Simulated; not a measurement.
# The MXene Ti3C2 with S ends: bands and core levels, part 3 of 3

Wanted: the XPS lines and the band structure of the MXene Ti3C2 with S ends.

DFT, LDA, plane-wave PAW, default files, scalar-relativistic.

So far, work function, upper face (eV): step 2 (relaxation) 6.34; step 3 (bands by layer) 6.36; step 4 (core holes) 6.34.

In doubt: the core-hole state may not be the lowest (step 4), which bears on core levels.

### Step 5. A slab without images along the normal

System of this step: Ti3C2S2. The cell holds 7 atoms: 2 S, 3 Ti and 2 C. Cell: a = 3.081 Å, b = 3.081 Å, c = 22.800 Å, α = 90.0°, β = 90.0°, γ = 120.0°. It derives from Ti3C2. How the cell was made: MXene sheet; termination: S; lattice typed at the start. Regions: L1, 1 atom (1 S); L2, 1 atom (1 Ti); L3, 1 atom (1 C); in, 2 atoms (1 Ti and 1 C); rest, 2 atoms (1 Ti and 1 S). Vacuum lies along c.

Cutting the Coulomb interaction along the normal removes the images by another route.

Contents of input.yaml:

```yaml
crystal:
  lattice:
    - [3.0814570199, 0.0, 0.0]
    - [-1.5407285099, 2.6686200599, 0.0]
    - [0.0, 0.0, 22.8]
  atoms:
    - { symbol: S, position: [0.6666666667, 0.3333333333, 0.6744934673] }
    - { symbol: Ti, position: [0.3333333333, 0.6666666667, 0.6055297338] }
    - { symbol: C, position: [0.0, 0.0, 0.5541978876] }
    - { symbol: Ti, position: [0.6666666667, 0.3333333333, 0.5] }
    - { symbol: C, position: [0.3333333333, 0.6666666667, 0.4458021124] }
    - { symbol: Ti, position: [0.0, 0.0, 0.3944702662] }
    - { symbol: S, position: [0.6666666667, 0.3333333333, 0.3255065327] }
  periodic: [true, true, false]
kpoints:
  mp_grid: { grid: [18, 18, 1] }
scf:
  occupations: { method: fermi_dirac, width: 0.05 }
  n_extra_bands: 8
hamiltonian:
  xc: lda
  pseudopotentials: { kind: paw }
output:
  forces: true
  write_potential: true
  volumetric_format: []
  dos:
    projected: true
    de: 0.05
    e_range: [-30, 12]
    method: { smearing: { sigma: 0.15, scheme: gaussian } }
```

On the command line:

```console
> dft run input.yaml --threads 4 --pin off --max-ram 6144MiB --backend cpu --events-out ev --progress --plain --runs-dir out
```

It took 11 s on 4 threads of Arm Neoverse V2, shared host; peak memory 0.84 GiB; 44 s of CPU time.

This step gave:

```yaml
free_energy: -9583.4314 eV
energy_at_zero_smearing: -9583.4207 eV
smearing_term_ts: 0.02150 eV
fermi_energy: -6.357 eV
symmetry_operations: 12
work_function_upper_face: 6.357 eV
work_function_lower_face: 6.357 eV
```

Maxima picked by a test of local sharpness, so broad peaks and shoulders can be missing; peaks within 0.45 eV of a curve's cut are left out. Valence peaks, by row:

```
photon energy (eV)  binding energy (eV)  height (% of the maximum within 13 eV)  main shell  its share (%)
                60                11.45                                   14.44        S 3s          53.84
                60                 9.55                                   25.18       Ti 3d          52.86
                60                  3.8                                   46.74       Ti 3d          61.63
                60                 2.55                                     100       Ti 3d          75.13
               100                 11.5                                   18.62        S 3s          63.26
               100                 9.55                                   29.02        C 2s          49.56
               100                  3.8                                   48.97       Ti 3d          57.42
               100                 2.55                                     100       Ti 3d           73.5
              1487                 11.5                                     100        S 3s          93.31
              1487                 9.55                                   45.12        C 2s          68.36
              1487                    4                                   43.97        S 3p           61.8
              1487                 2.45                                   57.88        S 3p          53.36
              1487                  1.9                                    52.6        S 3p          62.51
              1487                 1.45                                    53.2        S 3p          70.88
              8048                 11.5                                     100        S 3s          95.53
              8048                  9.6                                   25.65        C 2s          51.01
              8048                  4.1                                    16.6        S 3p          40.24
              8048                 2.35                                   15.46        S 3p          49.61
              8048                  1.4                                   15.59        S 3p          59.92
```

The planar mean, electrostatic potential oscillates, so the rows of the table below give means over windows of 1 Å about each position, cut where the curve ends. Its maxima inside the range that stand out by 2 % of the span (Å: eV): 8.1: -4.94, 9.7: -7.58, 10.6: -6.64, 12.2: -6.64, 13.1: -7.58, 14.7: -4.94. Its minima: 7.5: -8.08, 9.0: -11.0, 10.1: -8.91, 11.5: -10.9, 12.6: -8.91, 13.8: -11.0, 15.3: -8.08.

From the Fermi level. Planar mean, electrostatic potential against z; means over each step:

z (Å), planar mean, electrostatic potential (eV) and a bar from the least value:
```
        0        6.4 ##############################
        1        6.4 ##############################
        2        6.4 ##############################
        3        6.4 ##############################
        4        6.4 ##############################
        5        6.3 ##############################
        6        5.4 ############################
        7       -3.7 ###########
        8       -6.5 ######
        9       -9.8 
       10       -8.1 ###
       11       -8.8 ##
       12       -8.1 ###
       13       -8.4 ###
       14       -9.3 #
       15       -6.7 ######
       16       -1.4 ################
       17        5.9 #############################
       18        6.3 ##############################
       19        6.4 ##############################
       20        6.4 ##############################
       21        6.4 ##############################
       22        6.4 ##############################
       23        6.4 ##############################
       24        6.4 ##############################
       25        6.4 ##############################
       26        6.4 ##############################
       27        6.4 ##############################
       28        6.4 ##############################
       29        6.4 ##############################
       30        6.4 ##############################
       31        6.4 ##############################
       32        6.4 ##############################
       33        6.4 ##############################
       34        6.4 ##############################
       35        6.4 ##############################
       36        6.4 ##############################
       37        6.4 ##############################
       38        6.4 ##############################
       39        6.4 ##############################
```

Spectra as before, but with a recipe of its own (widths, and in some runs the light), which changes peak heights and what is resolved: Gaussian 0.2 eV, Lorentzian 0.2 eV plus 0.03 times the binding energy, unpolarised light, analyser at 45°, emission 30° from the normal, Fermi edge at 300 K; some photon energies differ too.

The two runs compared:

```
                      quantity  this run  base run  difference
work function, upper face (eV)    6.3574    6.3575     -1.0e-4
work function, lower face (eV)    6.3574    6.3575     -1.0e-4
```

The work function move by 0.00 eV at most against the base run, so this change doesn't matter for them.

### Step 6. Summary of results

| Property | Result |
| --- | --- |
| work function | 6.36 eV |
| Ti core shifts among the listed atoms, from the last listed one | -0.12 to +0.00 eV |

In words: The Fermi level of the MXene Ti3C2 with S ends lies 6.36 eV below the vacuum. Core shifts: Ti -0.12 to +0.00 eV. At 1486.7 eV the valence spectrum has its highest listed peaks within 13 eV at 1.4 eV (S 3p), 1.9 eV (S 3p), 2.4 eV (S 3p), 4.1 eV (S 3p) and 11.5 eV (S 3s). The shell named is the one with most of the intensity, cross sections included, not always the one with most states there. In the main run, from 1486.7 eV towards hard X-rays the S 3s share grows by 29 points, as its cross section falls more slowly with photon energy than those of the shells it gains on. With Coulomb interaction cut along the normal, the work function stays within 0.02 eV. The run has no spin polarisation and ends without a clear gap; magnetic or distorted states weren't searched for. Small or evenly spaced maxima in the DOS and spectra can be ripples of the k-mesh.

[Logs are printed without paths, hosts, clocks, repeated set-up lines and the standing remarks that a program may print on its own settings, such as how far it seeks lower states.]

[Hosts, paths, dates, database ids (printed as entryN), source tags and the programs' standing remarks are cut or masked in the printed files.]

[Maps of the electrostatic potential energy from the program leave out the sawtooth potential of an applied field or a dipole correction, so their vacuum need not be flat; work functions include it.]
